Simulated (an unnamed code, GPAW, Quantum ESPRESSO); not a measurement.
# Photoemission of a BP sheet with a substitutional Fe in every 18 sites, part 6 of 6

What would XPS and angle-resolved spectra of a BP sheet with a substitutional Fe in every 18 sites look like?

unnamed code, Quantum ESPRESSO 7.5 and GPAW 26.7.0; DFT, PBE, plane-wave PAW, default files, scalar-relativistic (the session's first sound run).

So far, work function, upper face (eV): step 3 (relaxation, PBE) 4.49; step 4 (bands, DOS and potential, PBE) 4.50; step 6 (Quantum ESPRESSO: planar potential) 4.50.

## Step 9: Quantum ESPRESSO: bands

Level of this step: DFT, PBE, plane waves, ultrasoft GBRV pseudopotentials, scalar-relativistic (Quantum ESPRESSO).

The main run's cell is run in Quantum ESPRESSO, with other potentials, to see which digits hang on the program.

File bands.in:

```
&control
  calculation = 'bands'
  prefix = 'pes'
  outdir = './tmp'
  pseudo_dir = './pp'
  verbosity = 'high'
  tefield = .true.
  dipfield = .true.
/
&system
  ibrav = 0
  nat = 18
  ntyp = 4
  ecutwfc = 40.0
  ecutrho = 200.0
  occupations = 'smearing'
  nbnd = 63
  smearing = 'fd'
  degauss = 0.0022
  nspin = 2
  starting_magnetization(1) = 0.188
  starting_magnetization(2) = 0.1
  edir = 3
  emaxpos = 0.98
  eopreg = 0.04
  eamp = 0.0
/
&electrons
  conv_thr = 1.1e-07
  mixing_beta = 0.3
  electron_maxstep = 120
  mixing_mode = 'local-TF'
  diago_full_acc = .true.
/
ATOMIC_SPECIES
Fe 55.8450 fe_pbe_v1.5.uspp.F.UPF
B 10.8100 b_pbe_v1.4.uspp.F.UPF
B1 10.8100 b_pbe_v1.4.uspp.F.UPF
P 30.9738 p_pbe_v1.5.uspp.F.UPF
CELL_PARAMETERS angstrom
 9.630000000 0.000000000 0.000000000
 -4.815000000 8.339824638 0.000000000
 0.000000000 0.000000000 14.619139032
ATOMIC_POSITIONS crystal
Fe 0.555565512 0.443537515 0.534739460
B 0.769303910 0.551058262 0.484363422
B1 0.778895291 0.222262039 0.478659397
P 0.223238800 0.778027078 0.481079930
P 0.887227073 0.775425046 0.480166526
B1 0.111876440 0.222304708 0.478779393
B 0.450224010 0.551160484 0.483182496
B1 0.111737566 0.555160268 0.480700781
P 0.225715199 0.113791075 0.479107110
P 0.556580503 0.775496437 0.479442205
P 0.887266344 0.444617321 0.480133906
B 0.450078686 0.231609364 0.482080436
P 0.225834614 0.444703168 0.479607364
B1 0.111613257 0.889260105 0.480265189
P 0.889923260 0.111342617 0.474959467
B1 0.778887438 0.889384193 0.478774847
P 0.556573102 0.113774962 0.478705791
B1 0.446088968 0.889327431 0.479623532
K_POINTS crystal
37
 0.00000000 0.00000000 0.00000000 1
 -0.06250000 -0.06250000 0.00000000 1
 -0.12500000 -0.12500000 0.00000000 1
 -0.18750000 -0.18750000 0.00000000 1
 -0.25000000 -0.25000000 0.00000000 1
 -0.31250000 -0.31250000 0.00000000 1
 ! [... 29 more points ...]
 0.12500000 -0.25000000 0.00000000 1
 0.06250000 -0.12500000 0.00000000 1
```

The run is started by

```
$ OMP_NUM_THREADS=1 mpirun -n 8 pw.x -nk 8 -in bands.in > bands.out
```

Numbers of over 12 decimals in the logs are rounded to 6 here.

What it wrote:

```text
[banner, memory and clock lines left out]
Program PWSCF v.7.5 starts

          URL

     Presently no symmetry can be used with electric field

     Atomic positions and unit cell read from directory:
     ./tmp/pes.save/

     G-vector sticks info

     bravais-lattice index     =            0
     lattice parameter (alat)  =      18.1981  a.u.
     unit-cell volume          =    7923.2180 (a.u.)^3
     number of atoms/cell      =           18
     number of atomic types    =            4
     number of electrons       =        83.00
     number of Kohn-Sham states=           63
     kinetic-energy cutoff     =      40.0000  Ry
     charge density cutoff     =     200.0000  Ry
     Exchange-correlation=  SLA  PW   PBX  PBC
                           (   1   4   3   4   0   0   0)

     celldm(1)=  18.198063  celldm(2)=   0.000000  celldm(3)=   0.000000
     celldm(4)=   0.000000  celldm(5)=   0.000000  celldm(6)=   0.000000

     crystal axes: (cart. coord. in units of alat)
               a(1) = (   1.000000   0.000000   0.000000 )
               a(2) = (  -0.500000   0.866025   0.000000 )
               a(3) = (   0.000000   0.000000   1.518083 )

     reciprocal axes: (cart. coord. in units 2 pi/alat)
               b(1) = (  1.000000  0.577350 -0.000000 )
               b(2) = (  0.000000  1.154701  0.000000 )
               b(3) = (  0.000000 -0.000000  0.658726 )

     PseudoPot. # 1 for Fe read from file:
     ./pp/fe_pbe_v1.5.uspp.F.UPF
     Pseudo is Ultrasoft + core correction, Zval = 16.0
     Generated by new atomic code, or converted to UPF format
     Using radial grid of  861 points,  6 beta functions with:
                l(1) =   0
                l(2) =   0
                l(3) =   1
[...]
Q(r) pseudized with  8 coefficients,  rinner =    1.000   1.000   1.000
                                                       1.000   1.000

     PseudoPot. # 2 for B  read from file:
     ./pp/b_pbe_v1.4.uspp.F.UPF
     Pseudo is Ultrasoft + core correction, Zval =  3.0
     Generated by new atomic code, or converted to UPF format
     Using radial grid of  781 points,  4 beta functions with:
[...]
Q(r) pseudized with  8 coefficients,  rinner =    1.100   1.100   1.100

     PseudoPot. # 3 for B  read from file:
     ./pp/b_pbe_v1.4.uspp.F.UPF
     Pseudo is Ultrasoft + core correction, Zval =  3.0
     Generated by new atomic code, or converted to UPF format
     Using radial grid of  781 points,  4 beta functions with:
[...]
Q(r) pseudized with  8 coefficients,  rinner =    1.100   1.100   1.100

     PseudoPot. # 4 for P  read from file:
     ./pp/p_pbe_v1.5.uspp.F.UPF
     Pseudo is Ultrasoft + core correction, Zval =  5.0
     Generated by new atomic code, or converted to UPF format
[...]
17        P      tau(  17) = (  0.5565731  0.1137750  0.4787058  )
        18        B1     tau(  18) = (  0.4460890  0.8893274  0.4796235  )

     number of k points=    37  Fermi-Dirac smearing, width (Ry)=  0.0022
                       cart. coord. in units 2pi/alat
        k(    1) = (   0.0000000   0.0000000   0.0000000), wk =   0.0270270
        k(    2) = (  -0.0625000  -0.1082532   0.0000000), wk =   0.0270270
        k(    3) = (  -0.1250000  -0.2165064   0.0000000), wk =   0.0270270
[...]
cryst. coord.
[...]
k(   36) = (   0.1250000  -0.2500000   0.0000000), wk =   0.0270270
        k(   37) = (   0.0625000  -0.1250000   0.0000000), wk =   0.0270270

     Dense  grid:   378335 G-vectors     FFT dimensions: (  81,  81, 125)

     Smooth grid:   271005 G-vectors     FFT dimensions: (  75,  75, 120)

     Check: negative core charge=   -0.000003
     Generating pointlists ...
     new r_m :   0.0826 (alat units)  1.5028 (a.u.) for type    1
     new r_m :   0.0802 (alat units)  1.4595 (a.u.) for type    2
     new r_m :   0.0793 (alat units)  1.4435 (a.u.) for type    3
     new r_m :   0.0793 (alat units)  1.4435 (a.u.) for type    4

     The potential is recalculated from file :
     ./tmp/pes.save/charge-density

     negative rho (up, down):  2.537E-03 7.707E-04

     Adding external electric field

     Computed dipole along edir(3) :
        Elec. dipole         -0.0356 Ry au,         -0.0906 Debye
        Ion. dipole          -0.0350 Ry au,         -0.0890 Debye
        Dipole                0.4030 Ry au,          1.0242 Debye
        Dipole field          0.0006 Ry au,

        Potential amp.       -0.0339 Ry
        Total length         26.5211 bohr

     Adding external electric field

     Computed dipole along edir(3) :
        Elec. dipole         -0.0356 Ry au,         -0.0906 Debye
        Ion. dipole          -0.0350 Ry au,         -0.0890 Debye
        Dipole                0.4030 Ry au,          1.0242 Debye
        Dipole field          0.0006 Ry au,

        Potential amp.       -0.0339 Ry
        Total length         26.5211 bohr

     Starting wfcs are   81 randomized atomic wfcs

     Band Structure Calculation
     Davidson diagonalization with overlap

     Computing kpt #:     1  of    10 on this pool
     c_bands:  1 eigenvalues not converged

     Computing kpt #:     2  of    10 on this pool

     Computing kpt #:     3  of    10 on this pool

     Computing kpt #:     4  of    10 on this pool

     Computing kpt #:     5  of    10 on this pool
```

Hardware: 8 MPI ranks of Arm Neoverse V1, shared host.

The run was cut off at its time limit.

## Step 10: The same cell in GPAW

This step: DFT, PBE, PAW datasets of GPAW, plane waves, scalar-relativistic (GPAW 26.7.0).

GPAW, with its own PAW datasets and plane waves, is a further check on the main run's cell.

File run.py:

```python
import json
import numpy as np
from ase import Atoms
from ase.parallel import paropen
from gpaw import GPAW, PW, FermiDirac, Mixer, MixerDif, setup_paths

atoms = Atoms(['Fe', 'B', 'B', 'P', 'P', 'B', 'B', 'B', 'P', 'P', 'P', 'B', 'P', 'B', 'P', 'B', 'P', 'B'],
              cell=[[9.63, 0.0, 0.0], [-4.815, 8.339825, 0.0], [0.0, 0.0, 14.619139]],
              scaled_positions=[[0.555566, 0.443538, 0.534739], [0.769304, 0.551058, 0.484363], [0.778895, 0.222262, 0.478659], [0.223239, 0.778027, 0.48108], [0.887227, 0.775425, 0.480167], [0.111876, 0.222305, 0.478779], [0.450224, 0.55116, 0.483182], [0.111738, 0.55516, 0.480701], [0.225715, 0.113791, 0.479107], [0.556581, 0.775496, 0.479442], [0.887266, 0.444617, 0.480134], [0.450079, 0.231609, 0.48208], [0.225835, 0.444703, 0.479607], [0.111613, 0.88926, 0.480265], [0.889923, 0.111343, 0.474959], [0.778887, 0.889384, 0.478775], [0.556573, 0.113775, 0.478706], [0.446089, 0.889327, 0.479624]],
              pbc=(True, True, False),
              magmoms=[3.0, 0.3, 0.0, 0.0, 0.0, 0.0, 0.3, 0.0, 0.0, 0.0, 0.0, 0.3, 0.0, 0.0, 0.0, 0.0, 0.0, 0.0])
params = dict(mode=PW(500),
              xc='PBE',
              kpts={'size': (6, 6, 1), 'gamma': True},
              occupations=FermiDirac(0.03),
              nbands=-20,
              maxiter=200,
              txt='gs.txt',
              mixer=MixerDif(0.05, 8, 80),
              poissonsolver={'dipolelayer': 'xy'})
atoms.calc = calc = GPAW(**params)
atoms.get_potential_energy()
ef = calc.get_fermi_level()
nk, ns = len(calc.get_ibz_k_points()), calc.get_number_of_spins()
out = dict(free=atoms.get_potential_energy(force_consistent=True), ef=ef, nel=calc.get_number_of_electrons(), cell=atoms.cell[:], frac=atoms.get_scaled_positions(wrap=False),
           eig=[[calc.get_eigenvalues(k, s) for k in range(nk)] for s in range(ns)], forces=atoms.get_forces(apply_constraint=False), moments=atoms.get_magnetic_moments())
out['v'] = calc.get_electrostatic_potential().mean(axis=(0, 1))
out['site_potential'] = calc.get_atomic_electrostatic_potentials()
dos = calc.dos(shift_fermi_level=False)
e = ef + np.arange(-30, 12, 0.05)
out['e'], out['dos'] = e - ef, dos.raw_dos(e, width=0.15)
kpts = [[0.0, 0.0, 0.0], [-0.0625, -0.0625, 0.0], [-0.125, -0.125, 0.0], [-0.1875, -0.1875, 0.0], ..., [0.0625, -0.125, 0.0]]  # list cut here
bands = calc.fixed_density(kpts=kpts, symmetry='off', txt='bands.txt', convergence={'bands': -5})
out['band_e'] = [[bands.get_eigenvalues(k, s) for k in range(len(kpts))] for s in range(ns)]
bands.write('bands.gpw', mode='all')
with paropen('out.json', 'w') as f:
    json.dump(out, f, default=lambda a: a.tolist())
```

The run is started by

```
$ OMP_NUM_THREADS=1 mpirun -n 8 gpaw python run.py > run.log
```

What it wrote:

```text
__  _  _
 | _ |_)|_||  |
 |__||  | ||/\| - 26.7.0

units:  Angstrom and eV
cores:  8
OpenMP: True

Versions:

Paths:

Git-hashes:

OMP_NUM_THREADS: 1

Environment variables:
  GPAW_CPUPY:          False
  GPAW_DEBUG:          False
  GPAW_MPI_BACKEND:    cgpaw
  GPAW_MPI_OPTIONS:    None
  GPAW_NO_C_EXTENSION: False
  GPAW_NO_GPU_MPI:     False
  GPAW_TRACE:          False
  GPAW_USE_GPUS:       False

Input parameters:
  mode=PW(ecut=500.0),
  kpts=MonkhorstPack(size=(6, 6, 1), gamma=True),
  maxiter=200,
  mixer=Pulay(name='pulay', nmaxold=8, beta=0.05, weight=80, sigma=0.015, g_ss=None),
  nbands=-20,
  occupations=Occupations(name='fermi-dirac', width=0.03, fixmagmom=False),
  poissonsolver=PoissonSolver(dipolelayer='xy'),
  xc=XC(name='PBE')

Diagonalizing LCAO Hamiltonian
Converting LCAO to pw mode

           B  P    B  P   B   P
             B       B  Fe  B
                P               P
               B   P   B  P    B  P

Atoms  # Å, Bohr magnetons
|    | symbol |         x |        y |        z |    initial magnetic moments |
|----|--------|-----------|----------|----------|-----------------------------|
|  0 |     Fe |  3.214465 | 3.699029 | 7.817424 | ( 0.0000,  0.0000,  3.0000) |
|  1 |      B |  4.755053 | 4.595727 | 7.080970 | ( 0.0000,  0.0000,  0.3000) |
|  2 |      B |  6.430567 | 1.853626 | 6.997582 | ( 0.0000,  0.0000,  0.0000) |
|  3 |      P | -1.596408 | 6.488609 | 7.032975 | ( 0.0000,  0.0000,  0.0000) |
|  4 |      P |  4.810325 | 6.466909 | 7.019628 | ( 0.0000,  0.0000,  0.0000) |
|  5 |      B |  0.006967 | 1.853985 | 6.999337 | ( 0.0000,  0.0000,  0.0000) |
[...]
|  8 |      P |  1.625732 | 0.948997 | 7.004132 | ( 0.0000,  0.0000,  0.0000) |
[...]
| 14 |      P |  8.033842 | 0.928581 | 6.943492 | ( 0.0000,  0.0000,  0.0000) |
| 15 |      B |  3.218298 | 7.417307 | 6.999278 | ( 0.0000,  0.0000,  0.0000) |
| 16 |      P |  4.811971 | 0.948864 | 6.998270 | ( 0.0000,  0.0000,  0.0000) |
| 17 |      B |  0.013728 | 7.416832 | 7.011690 | ( 0.0000,  0.0000,  0.0000) |

Unit cell  # Å
| periodic |         x |        y |         z |   lengths |     angles |
|----------|-----------|----------|-----------|-----------|------------|
|      yes |  9.630000 | 0.000000 |  0.000000 |  9.630000 |  90.000000 |
|      yes | -4.815000 | 8.339825 |  0.000000 |  9.630000 |  90.000000 |
|       no |  0.000000 | 0.000000 | 14.619139 | 14.619139 | 119.999999 |

Number of symmetries: 1
Symmetry operations  # r_c * U_cc + t_c -> r_c
|   | kind |            matrix            |
|---|------|------------------------------|
| 0 |  E   |  1, 0, 0,  0, 1, 0,  0, 0, 1 |

BZ-sampling:
  Number of BZ points: 36
  Number of IBZ points: 20

  Monkhorst-Pack size: [6, 6, 1]
[...]

convergence criteria:
- Maximum [total energy] change in last 3 cyles: 0.0005 eV / valence electron
- Maximum integral of absolute [dens]ity change: 0.0001 electrons / valence electron
- Maximum integral of absolute [eigenst]ate change: 4e-08 eV^2 / valence electron
maximum number of iterations: 200

SCF iterations
|iter     |      energy | eigst |  dens |  magmom |
|---------|-------------|-------|-------|---------|
|iter:   1| -114.020861 | +0.41 |       |  +3.8914|
|iter:   2| -113.208675 | -0.80 | -0.64 |  +3.7287|
|iter:   3| -112.216380 | -1.74 | -0.68 |  +3.6003|
|iter:   4| -108.422097 | -0.74 | -0.71 |  +2.4155|
|iter:   5| -108.484877 | -1.66 | -1.07 |  +2.5225|
|iter:   6| -108.247314 | -2.25 | -1.06 |  +2.1332|
|iter:   7| -108.265822 | -1.77 | -1.21 |  +1.4951|
|iter:   8| -108.232331c| -2.30 | -1.48 |  +1.2370|
|iter:   9| -108.232914c| -3.41 | -1.79 |  +1.2202|
|iter:  10| -108.242978c| -3.33 | -1.83 |  +1.0196|
[...]
|iter:  29| -108.247335c| -7.50c| -3.68 |  +0.9992|
[...]
|iter:  31| -108.247370c| -7.33 | -3.90 |  +1.0000|
|iter:  32| -108.247381c| -7.26 | -3.99 |  +1.0000|
|iter:  33| -108.247385c| -7.71c| -4.12c|  +1.0000|

Converged in 33 steps
Energy contributions relative to reference atoms: (reference = -115068.169975)

Energy contributions:
  Kinetic:         114.523896
  Coulomb:        -107.062512
  Zero:             -0.126866
  External:          0.000000
  Xc:             -115.567726
  Entropy:          -0.028355
  Spinorbit:         0.000000
  ----------------------------
  Free energy:    -108.261563
  Extrapolated:   -108.247385

dipole moment: (10.271601, -5.631038, 0.215780)  # |e|*Ang

Total magnetic moment: (0.000000, 0.000000, 1.000020)

Local magnetic moments
|        x |        y |         z |
|----------|----------|-----------|
| 0.000000 | 0.000000 |  1.371642 |  # Fe   0
| 0.000000 | 0.000000 | -0.038004 |  # B    1
| 0.000000 | 0.000000 | -0.010490 |  # B    2
[...]
Fermi level: -2.457
Eigenvalues  # (at kpt = [0.000, 0.000, 0.000])
| band index |      eig [eV] | occ [0-1] |      eig [eV] | occ [0-1] |
|------------|---------------|-----------|---------------|-----------|
|          0 |       -16.120 |     1.000 |       -16.127 |     1.000 |
|        ... |               |           |               |           |
|         30 |        -4.964 |     1.000 |        -4.873 |     1.000 |
|         31 |        -4.542 |     1.000 |        -4.194 |     1.000 |
[...]
|         45 |         0.646 |     0.000 |         0.644 |     0.000 |
|        ... |               |           |               |           |
|         58 |         2.771 |     0.000 |         2.799 |     0.000 |

No gap
No difference between direct/indirect transitions
vacuum-level: 2.284  # V
Workfunctions: 4.498, 4.985 eV (top, bottom)

Forces  # eV/Ang
|        x |        y |        z |
|----------|----------|----------|
[...]
| -0.01897 |  0.00313 | -0.00193 |  # P   16
| -0.00814 |  0.00693 | -0.00532 |  # B   17

```

The run was cut off at its time limit.

## Step 11: Outcome

```json
{"work function": "4.50 eV (other face 4.98 eV)", "Fe 3d centre of the filled part above −10 eV, from the plotted curve, centre": "-1.83 eV"}
```

In words: The Fermi level of a BP sheet with a substitutional Fe in every 18 sites lies 4.50 eV (other face 4.98 eV) below the vacuum. A full set of core levels wasn't obtained in this session. At 21.2 eV the valence spectrum has its highest listed peaks within 10.8 eV at 0.6 eV (mixed, B 2p leading), 1.4 eV (mixed, B 2p leading), 2.6 eV (B 2p), 3.4 eV (B 2p) and 5.5 eV (B 2p). At 1486.7 eV the valence spectrum has its highest listed peaks within 13 eV at 1.4 eV (Fe 3d), 1.8 eV (Fe 3d), 2.6 eV (mixed, Fe 3d leading), 3.4 eV (P 3p) and 11.1 eV (P 3s). The shell named is the one with most of the intensity, cross sections included, not always the one with most states there. In the main run, from 1486.7 eV towards hard X-rays the P 3s share grows by 36 points, as its cross section falls more slowly with photon energy than those of the shells it gains on. The plane-wave programs agree on the work function, upper face to 0.01 eV. The state is magnetic, reached from one typed start; no other magnetic start was tried.

[Logs are printed without paths, hosts, clocks, repeated set-up lines and the standing remarks that a program may print on its own settings, such as how far it seeks lower states.]

[Hosts, paths, dates, database ids (printed as entryN), source tags and the programs' standing remarks are cut or masked in the printed files.]

[Maps of the electrostatic potential energy from the unnamed code leave out the sawtooth potential of an applied field or a dipole correction, so their vacuum need not be flat; work functions include it.]
